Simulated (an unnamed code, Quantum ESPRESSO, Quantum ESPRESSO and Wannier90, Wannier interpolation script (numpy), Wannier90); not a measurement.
# free-standing triangular Pt monolayer, spacing 2.74 A: anomalous Hall and Nernst conductivities from Wannier functions

Wanted: a Wannier model of free-standing triangular Pt monolayer, spacing 2.74 A with spin–orbit coupling, checked against the run, and its Hall response.

Main program and level: Quantum ESPRESSO and Wannier90; PBE, plane waves, spinors with spin–orbit coupling; Wannier interpolation.

**1. Set-up**

The cell holds 1 atom: 1 Pt. Cell: a = 2.740 Å, b = 2.740 Å, c = 14.000 Å, α = 90.0°, β = 90.0°, γ = 120.0°. model lattice. Vacuum lies along c.

Coordinates:

```cif
data_structure
_symmetry_space_group_name_H-M 'P 1'
_symmetry_Int_Tables_number 1
_cell_length_a 2.7400
_cell_length_b 2.7400
_cell_length_c 14.0000
_cell_angle_alpha 90.000
_cell_angle_beta 90.000
_cell_angle_gamma 120.000
_cell_volume 91.02
loop_
_atom_site_label
_atom_site_type_symbol
_atom_site_fract_x
_atom_site_fract_y
_atom_site_fract_z
_atom_site_occupancy
Pt1 Pt 0.00000 0.00000 0.50000 1
```

 

**2. Self-consistent run**

Without spin–orbit coupling the anomalous Hall conductivity of a collinear magnet vanishes, so the run uses two-component states. It also sets the energy scale for the windows of the Wannier step. With the coupling on, the direction of the moments lowers the symmetry and decides which components may be finite.

Starting order: parallel moments, majority spin along (0.00, 0.00, 1.00).

Input file scf.in:

```
&control
  calculation = 'scf', prefix = 'w', outdir = './tmp', pseudo_dir = './pseudo'
/
&system
  ibrav = 0, nat = 1, ntyp = 1
  ecutwfc = 71
  occupations = 'smearing', smearing = 'fd', degauss = 0.003675
  nbnd = 29
  noncolin = .true., lspinorb = .true.
  starting_magnetization(1) = 0.050, angle1(1) = 0.0000, angle2(1) = 0.0000
/
&electrons
  conv_thr = 1e-09, mixing_beta = 0.4, mixing_mode = 'plain', electron_maxstep = 100
/
CELL_PARAMETERS angstrom
 2.74000000 0.00000000 0.00000000
 -1.37000000 2.37291000 0.00000000
 0.00000000 0.00000000 14.00000000
ATOMIC_SPECIES
 Pt 1.0 Pt.upf
ATOMIC_POSITIONS crystal
 Pt 0.00000000 0.00000000 0.50000000
K_POINTS automatic
 9 9 1 0 0 0
```

On the command line:

```console
> OMP_NUM_THREADS=1 mpirun -n 2 pw.x -nk 2 -in scf.in > scf.out
```

The log of the run:

```text
[excerpt: banner, timings and solver notes left out]
Program PWSCF v.7.5 starts
     bravais-lattice index     =            0
     lattice parameter (alat)  =       5.1778  a.u.
     unit-cell volume          =     614.2660 (a.u.)^3
     number of atoms/cell      =            1
     number of atomic types    =            1
     number of electrons       =        18.00
     number of Kohn-Sham states=           29
     kinetic-energy cutoff     =      71.0000  Ry
     charge density cutoff     =     284.0000  Ry
     scf convergence threshold =      1.0E-09
     mixing beta               =       0.4000
     number of iterations used =            8  plain     mixing
     Exchange-correlation= PBE
                           (   1   4   3   4   0   0   0)
     Noncollinear calculation with spin-orbit
     celldm(1)=   5.177850  celldm(2)=   0.000000  celldm(3)=   0.000000
     celldm(4)=   0.000000  celldm(5)=   0.000000  celldm(6)=   0.000000
     crystal axes: (cart. coord. in units of alat)
               a(1) = (   1.000000   0.000000   0.000000 )
               a(2) = (  -0.500000   0.866026   0.000000 )
               a(3) = (   0.000000   0.000000   5.109489 )
     reciprocal axes: (cart. coord. in units 2 pi/alat)
               b(1) = (  1.000000  0.577350 -0.000000 )
               b(2) = (  0.000000  1.154700  0.000000 )
               b(3) = (  0.000000 -0.000000  0.195714 )
     PseudoPot. # 1 for Pt read from file:
     ./pseudo/Pt.upf
     Pseudo is Norm-conserving + core correction, Zval = 18.0
     Generated using ONCVPSP code by D. R. Hamann
     atomic species   valence    mass     pseudopotential
     Pt               18.00     1.00000     Pt( 1.00)
     24 Sym. Ops., with inversion, found
   Cartesian axes
     site n.     atom                  positions (alat units)
         1        Pt     tau(   1) = (   0.0000000   0.0000000   2.5547445  )
     number of k points=    12  Fermi-Dirac smearing, width (Ry)=  0.0037
                       cart. coord. in units 2pi/alat
        k(    1) = (   0.0000000   0.0000000   0.0000000), wk =   0.0123457
        k(    2) = (   0.0000000   0.1283000   0.0000000), wk =   0.0740741
        k(    3) = (   0.0000000   0.2566001   0.0000000), wk =   0.0740741
        k(    4) = (   0.0000000   0.3849001   0.0000000), wk =   0.0740741
        k(    5) = (   0.0000000   0.5132002   0.0000000), wk =   0.0740741
        k(    6) = (   0.1111111   0.1924501   0.0000000), wk =   0.0740741
        k(    7) = (   0.1111111   0.3207501   0.0000000), wk =   0.1481481
        k(    8) = (   0.1111111   0.4490501   0.0000000), wk =   0.1481481
[... cut ...]
          k = 0.1111 0.5774 0.0000 (  6219 PWs)   bands (ev):
   -99.0700 -98.9596 -64.3409 -64.2933 -49.7056 -49.5788 -49.1029 -49.0411
    -6.6540  -6.5595  -4.8556  -4.7134  -2.7338  -2.6427  -1.9313  -1.8885
    -1.5557  -1.5400   2.4571   2.5136   4.9559   5.0431   7.3991   7.4144
    10.4385  10.4459  10.8648  10.8711  11.3264
          k = 0.2222 0.3849 0.0000 (  6229 PWs)   bands (ev):
   -99.0735 -98.9632 -64.3299 -64.2826 -49.6569 -49.5269 -49.1063 -49.0416
    -5.5351  -5.4365  -4.6251  -4.5808  -4.3787  -4.2739  -2.7072  -2.5970
    -1.9557  -1.9304   0.6878   0.7851   5.8714   5.8959   8.2665   8.2743
     9.2605   9.3041   9.7183   9.7381   9.8030
          k = 0.2222 0.5132 0.0000 (  6235 PWs)   bands (ev):
   -99.0690 -98.9586 -64.3439 -64.2964 -49.7097 -49.5786 -49.1194 -49.0533
    -5.6498  -5.5552  -4.5620  -4.4281  -3.6004  -3.5603  -2.9445  -2.8425
    -1.8794  -1.8584   3.3214   3.4011   6.1199   6.1788   7.9401   7.9522
    10.1116  10.1526  10.5693  10.5712  11.3905
          k = 0.3333 0.5774 0.0000 (  6195 PWs)   bands (ev):
   -99.0674 -98.9570 -64.3486 -64.3009 -49.7244 -49.5912 -49.1296 -49.0612
    -4.8910  -4.8110  -4.3173  -4.1837  -4.1512  -4.0580  -3.4466  -3.2998
    -1.9072  -1.8735   4.7337   4.8100   6.6500   6.7017   7.3085   7.3579
     9.4686   9.4692  11.9268  11.9393  12.0429
     the Fermi energy is    -1.5049 ev
!    total energy              =    -261.55658400 Ry
     estimated scf accuracy    <          5.0E-10 Ry
     smearing contrib. (-TS)   =      -0.00144924 Ry
     internal energy E=F+TS    =    -261.55513476 Ry
     The total energy is F=E-TS. E is the sum of the following terms:
     one-electron contribution =    -666.56879960 Ry
     hartree contribution      =     329.53007991 Ry
     xc contribution           =     -47.47283615 Ry
     ewald contribution        =     122.95642108 Ry
     total magnetization       =     0.00     0.00     0.20 Bohr mag/cell
     absolute magnetization    =     0.23 Bohr mag/cell
     convergence has been achieved in  15 iterations
     XML data file, charge density, pseudopotentials, collected wavefunctions
     Called by init_run:
     Called by electrons:
     Called by c_bands:
     Called by *egterg:
     Called by h_psi:
                                        0.00s GPU  (     361 calls)
     General routines
     Parallel routines
=------------------------------------------------------------------------------=
   JOB DONE.
=------------------------------------------------------------------------------=
=------------------------------------------------------------------------------=
   JOB DONE.
=------------------------------------------------------------------------------=
```

Elapsed: 66 s, on 2 MPI ranks of Intel Xeon at 2.70GHz, shared host.

Read from the output:

* Fermi energy: -1.505 eV
* magnetization: 0, 0, 0.2 μB
* absolute magnetization: 0.23 μB

Spin moment in the sphere by atom:

```tsv
atom	x (μB)	y (μB)	z (μB)	size
Pt1	0.000	0.000	0.198	0.198
```

The largest moment ends at 0.20 μB, far under the largest typed one.

**3. States along a path**

A path that lies mostly off the mesh serves as the test of the interpolation.

Input file bands.in:

```
&control
  calculation = 'bands', prefix = 'w', outdir = './tmp', pseudo_dir = './pseudo', verbosity = 'low'
/
&system
  ibrav = 0, nat = 1, ntyp = 1
  ecutwfc = 71
  occupations = 'smearing', smearing = 'fd', degauss = 0.003675
  nbnd = 29
  noncolin = .true., lspinorb = .true.
  starting_magnetization(1) = 0.050, angle1(1) = 0.0000, angle2(1) = 0.0000
/
&electrons
  conv_thr = 1e-09, mixing_beta = 0.4, mixing_mode = 'plain', electron_maxstep = 100, diago_full_acc = .true.
/
CELL_PARAMETERS angstrom
 2.74000000 0.00000000 0.00000000
 -1.37000000 2.37291000 0.00000000
 0.00000000 0.00000000 14.00000000
ATOMIC_SPECIES
 Pt 1.0 Pt.upf
ATOMIC_POSITIONS crystal
 Pt 0.00000000 0.00000000 0.50000000
K_POINTS crystal_b
4
 0.00000000 0.00000000 0.00000000 10
 0.49999997 0.00000004 0.00000000 10
 0.33333331 0.33333340 0.00000000 10
 0.00000000 0.00000000 0.00000000 10
```

On the command line:

```console
> OMP_NUM_THREADS=1 mpirun -n 2 pw.x -nk 2 -in bands.in > bands.out
```

The log of the run:

```text
[excerpt: banner, timings and solver notes left out]
[banner, memory and clock lines left out]
     bravais-lattice index     =            0
     lattice parameter (alat)  =       5.1778  a.u.
     unit-cell volume          =     614.2660 (a.u.)^3
     number of atoms/cell      =            1
     number of atomic types    =            1
     number of electrons       =        18.00
     number of Kohn-Sham states=           29
     kinetic-energy cutoff     =      71.0000  Ry
     charge density cutoff     =     284.0000  Ry
     Exchange-correlation= PBE
[...]
-1.8386  -1.6544  -1.2798  -1.0888   0.7239   0.7550   4.5492   4.5567
     5.5196   5.5274   6.1691   6.1706   8.8985
          k = 0.0000 0.0000 0.0000 (  6089 PWs)   bands (ev):
   -99.0975 -98.9871 -64.2547 -64.2086 -49.3541 -49.2198 -49.0610 -48.9945
    -8.3831  -8.3320  -4.9045  -4.7868  -3.7037  -3.6454  -3.5895  -3.5844
    -1.6929  -1.4950  -1.1386  -0.9397   0.4111   0.4251   4.4638   4.4713
     5.4146   5.4228   6.0866   6.0881   8.7907
     XML data file, pseudopotentials, collected wavefunctions
                                        0.00s GPU  (    1101 calls)
                                        0.00s GPU  (    1101 calls)
```

Run time: 94 s. Hardware: 2 MPI ranks.

**4. Non-self-consistent run**

This interface needs every point of a uniform mesh, without symmetry, and many empty states for the outer window.

Input file nscf.in:

```
&control
  calculation = 'nscf', prefix = 'w', outdir = './tmp', pseudo_dir = './pseudo', verbosity = 'low'
/
&system
  ibrav = 0, nat = 1, ntyp = 1
  ecutwfc = 71
  occupations = 'smearing', smearing = 'fd', degauss = 0.003675
  nbnd = 89
  noncolin = .true., lspinorb = .true.
  starting_magnetization(1) = 0.050, angle1(1) = 0.0000, angle2(1) = 0.0000
  nosym = .true., noinv = .true.
/
&electrons
  conv_thr = 1e-09, mixing_beta = 0.4, mixing_mode = 'plain', electron_maxstep = 100, diago_full_acc = .true.
/
CELL_PARAMETERS angstrom
 2.74000000 0.00000000 0.00000000
 -1.37000000 2.37291000 0.00000000
 0.00000000 0.00000000 14.00000000
ATOMIC_SPECIES
 Pt 1.0 Pt.upf
ATOMIC_POSITIONS crystal
 Pt 0.00000000 0.00000000 0.50000000
K_POINTS crystal
36
 0.0000000000 0.0000000000 0.0000000000 0.02777778
 0.0000000000 0.1666666667 0.0000000000 0.02777778
 0.0000000000 0.3333333333 0.0000000000 0.02777778
 ... (the rest of the uniform mesh)
```

On the command line:

```console
> OMP_NUM_THREADS=1 mpirun -n 2 pw.x -nk 2 -in nscf.in > nscf.out
```

The log of the run:

```text
[excerpt: banner, timings and solver notes left out]
[banner, memory and clock lines left out]
     bravais-lattice index     =            0
     lattice parameter (alat)  =       5.1778  a.u.
     unit-cell volume          =     614.2660 (a.u.)^3
     number of atoms/cell      =            1
     number of atomic types    =            1
     number of electrons       =        18.00
     number of Kohn-Sham states=           89
     kinetic-energy cutoff     =      71.0000  Ry
     charge density cutoff     =     284.0000  Ry
[...]
22.5902  22.5938  23.0653  23.0877  23.2222  23.2261  24.0001  24.0042
    25.0145  25.0180  25.2431  25.2445  25.3862  25.3951  26.9235  26.9591
    28.4114  28.4135  28.4938  28.5042  29.4886  29.4908  29.7583  29.7790
    30.3182  30.3257  31.4579  31.4639  31.6119  31.6121  31.6773  31.6780
    32.2576
     the Fermi energy is    -1.4860 ev
     (compare with:    -1.5049 eV, computed in scf)
     XML data file, pseudopotentials, collected wavefunctions
                                        0.00s GPU  (    1332 calls)
                                        0.00s GPU  (    1332 calls)
```

Wall time 6.8 min (2 MPI ranks).

**5. The interface to Wannier90**

Overlaps between neighbouring points give spreads and the position operator; the spin matrices serve the spin current.

Input file pw2wan.in:

```
&inputpp
  outdir = './tmp', prefix = 'w', seedname = 'w'
  write_mmn = .true., write_amn = .true., write_spn = .true., spn_formatted = .true.
/
```

On the command line:

```console
> OMP_NUM_THREADS=1 mpirun -n 2 pw2wannier90.x -in pw2wan.in > pw2wannier90.out
```

The log of the run:

```text
[excerpt: banner, timings and solver notes left out]
[banner, memory and clock lines left out]
     Reading nscf_save data
     ./tmp/w.save/
     IMPORTANT: XC functional enforced from input :
     Exchange-correlation= PBE
                           (   1   4   3   4   0   0   0)
     Any further DFT definition will be discarded
     Please, verify this is what you really want
     Reading collected, re-writing distributed wavefunctions
      Spin CASE ( non-collinear )
  Wannier mode is: standalone
  -----------------
  *** Reading nnkp
  -----------------
[...]
0.000000    0.000000    2.554745  1  1  1    1.000000
[... cut ...]
  *** Compute  A projections
  Number of local k points =       36
  AMN calculated
  ---------------
  *** Compute  M
  ---------------
  Number of local k points =       36
  MMN calculated
  ------------------
  *** Compute  Spin
  ------------------
  Number of local k points =       36
  SPIN calculated
  *** Orbital terms are not computed
  *** SHC terms are not computed
  ----------------
  *** Write bands
  ----------------
  *** Plot info is not printed
  *** Parity info is not printed
  ------------
  *** Stop pp
  ------------
     Internal routines:
     Internal routines:
```

Run time: 65 s. Hardware: 2 MPI ranks.

**6. Wannier90**

The subspace is chosen for smoothness across the zone with the frozen states kept; with no localisation steps the functions are the projections of the trial orbitals on that subspace.

Input file w.win:

```
num_wann = 18
num_bands = 81
exclude_bands = 1-8
dis_win_max = 30.24
dis_froz_max = 1.5
dis_num_iter = 40
dis_conv_tol = 1e-7
dis_mix_ratio = 0.8
num_iter = 0
conv_tol = 1e-6
conv_window = 4
num_print_cycles = 50
guiding_centres = true
spinors = true
spn_formatted = true
write_u_matrices = true
begin projections
f=0.000000,0.000000,0.500000:s;p;d
end projections
begin unit_cell_cart
ang
 2.74000000 0.00000000 0.00000000
 -1.37000000 2.37291000 0.00000000
 0.00000000 0.00000000 14.00000000
end unit_cell_cart
begin atoms_frac
Pt 0.00000000 0.00000000 0.50000000
end atoms_frac
mp_grid = 6 6 1
begin kpoints
 0.0000000000 0.0000000000 0.0000000000
 0.0000000000 0.1666666667 0.0000000000
 0.0000000000 0.3333333333 0.0000000000
 ... (the rest of the uniform mesh)
end kpoints
```

On the command line:

```console
> OMP_NUM_THREADS=1 mpirun -n 2 wannier90.x w > wannier90.out
```

The log of the run:

```text
[excerpt: banners, tables of k-points and intermediate centres left out]
                                    SYSTEM
                                    ------
                              Lattice Vectors (Ang)
                    a_1     2.740000   0.000000   0.000000
                    a_2    -1.370000   2.372910   0.000000
                    a_3     0.000000   0.000000  14.000000
                   Unit Cell Volume:      91.02483  (Ang^3)
                        Reciprocal-Space Vectors (Ang^-1)
                    b_1     2.293133   1.323941  -0.000000
                    b_2     0.000000   2.647882   0.000000
                    b_3     0.000000  -0.000000   0.448799
 *----------------------------------------------------------------------------*
 |   Site       Fractional Coordinate          Cartesian Coordinate (Ang)     |
 +----------------------------------------------------------------------------+
 | pt   1   0.00000   0.00000   0.50000   |    0.00000   0.00000   7.00000    |
 *----------------------------------------------------------------------------*
                                ------------
                                K-POINT GRID
                                ------------
[... cut ...]
 Final State
  WF centre and spread    1  (  0.000000, -0.000000,  7.000000 )     1.97109771
  WF centre and spread    2  (  0.000000,  0.000000,  7.000000 )     1.97873233
  WF centre and spread    3  (  0.000000,  0.000000,  7.000000 )     2.26872831
  WF centre and spread    4  (  0.000000, -0.000000,  7.000000 )     2.27475795
  WF centre and spread    5  (  0.000000,  0.000000,  7.000000 )     2.46182387
  WF centre and spread    6  ( -0.000000,  0.000000,  7.000000 )     2.47163729
  WF centre and spread    7  (  0.000000, -0.000000,  7.000000 )     2.46182507
  WF centre and spread    8  (  0.000000, -0.000000,  7.000000 )     2.47163832
  WF centre and spread    9  (  0.000000, -0.000000,  7.000000 )     0.90252295
  WF centre and spread   10  ( -0.000000,  0.000000,  7.000000 )     0.90580040
  WF centre and spread   11  (  0.000000,  0.000000,  7.000000 )     0.89940106
  WF centre and spread   12  (  0.000000, -0.000000,  7.000000 )     0.90550491
  WF centre and spread   13  (  0.000000,  0.000000,  7.000000 )     0.89940117
  WF centre and spread   14  (  0.000000, -0.000000,  7.000000 )     0.90550503
  WF centre and spread   15  (  0.000000,  0.000000,  7.000000 )     0.79842690
  WF centre and spread   16  ( -0.000000, -0.000000,  7.000000 )     0.79932177
  WF centre and spread   17  (  0.000000, -0.000000,  7.000000 )     0.79842694
  WF centre and spread   18  ( -0.000000, -0.000000,  7.000000 )     0.79932182
  Sum of centres and spreads (  0.000000,  0.000000,126.000000 )    26.97387380
         Spreads (Ang^2)       Omega I      =    16.166295249
        ================       Omega D      =     0.001486344
                               Omega OD     =    10.806092208
    Final Spread (Ang^2)       Omega Total  =    26.973873802
 Writing checkpoint file w.chk... done
 *---------------------------------------------------------------------------*
 |                               PLOTTING                                    |
 *---------------------------------------------------------------------------*
 *===========================================================================*
 *===========================================================================*
 All done: wannier90 exiting
```

Wannier90's subspace iteration was stopped at its cap, which is common practice; the check of the interpolation is the first test of the model.

Numbers from this step:

| Quantity | Value |
| --- | --- |
| gauge-invariant spread | 16.17 Å² |
| diagonal spread | 0.001486 Å² |
| off-diagonal spread | 10.81 Å² |
| total spread | 26.97 Å² |

(Part 1 of 3 ends here.)

[Logs and program files are shortened in this print: banners, set-up blocks, solver, clock and traceback lines can be left out without a mark of their own.]

[Logs are printed without paths, hosts, clocks, repeated set-up lines and the standing remarks that a program may print on its own settings, such as how far it seeks lower states.]

[Hosts, paths, dates, database ids (printed as entryN), source tags and the programs' standing remarks are cut or masked in the printed files.]

[Where a cell is said to come from a database of computed structures, the database is the Materials Project.]

[Lattice constants of own cells that a recipe calls measured were typed without a cited source.]
